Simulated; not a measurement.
## GaN(111) slab, H on both faces (54 atoms): repeated cells from small to large

The cell holds 54 atoms: 18 Ga, 18 N and 18 H. Cell: a = 9.546 Å, b = 9.546 Å, c = 17.828 Å, α = 90.0°, β = 90.0°, γ = 120.0°. It derives from GaN (zinc-blende). zinc-blende GaN (a = 4.5 A), (111) slab of 4 atomic planes, 3 x 3 surface cells, H on the broken bonds of both faces, 12 A of vacuum; displaced by a Gaussian of 0.02 A. Regions: slab, 36 atoms (18 Ga and 18 N); hydrogen, 18 atoms (18 H). Vacuum lies along c.

- method: Kohn-Sham DFT, PBE, PAW (set soft_2), plane waves (and 1 further level or step)
- program: unnamed code
- settings of one run: cutoff 420 eV, 4×4×1 k-mesh, Gaussian occupations, smearing width 0.05 eV, threads 8, outputs asked (dos, eigenvalues, forces, populations), repeats 1×1×1, PAW set soft 2
- cost: 5 runs, 6 min in all on 8 threads of Arm Neoverse V2, shared host (the runs of this entry)
- notes: In some support-function runs the search for missed states was left out or partial. The geometry was built by rule, was displaced at random and isn’t relaxed at this level: its force components are 0.98 eV/Å r.m.s. Beside vacuum, support functions can miss their usual error bounds without a warning.
- free energy per atom: -1394.5243 eV/atom
- r.m.s. force component: 0.9752 eV/Å
- spacing of highest filled and lowest empty level: 1.474 eV
- wall time of the 5 DFT runs: 6 min

Repeating the cell at Γ samples more k-points: in plane waves the energy difference from the dense mesh goes from 43.9 meV/atom at 54 atoms to 0.537 at 216, and the force difference from 46 to 2.1 meV/Å. At equal size the support functions lie 3.8 to 3.9 meV/atom below plane waves, likely because their grid holds more waves than 420 eV; no run tests this.

[Hosts, paths, dates, database ids (printed as entryN), source tags and the programs' standing remarks are cut or masked in the printed files.]
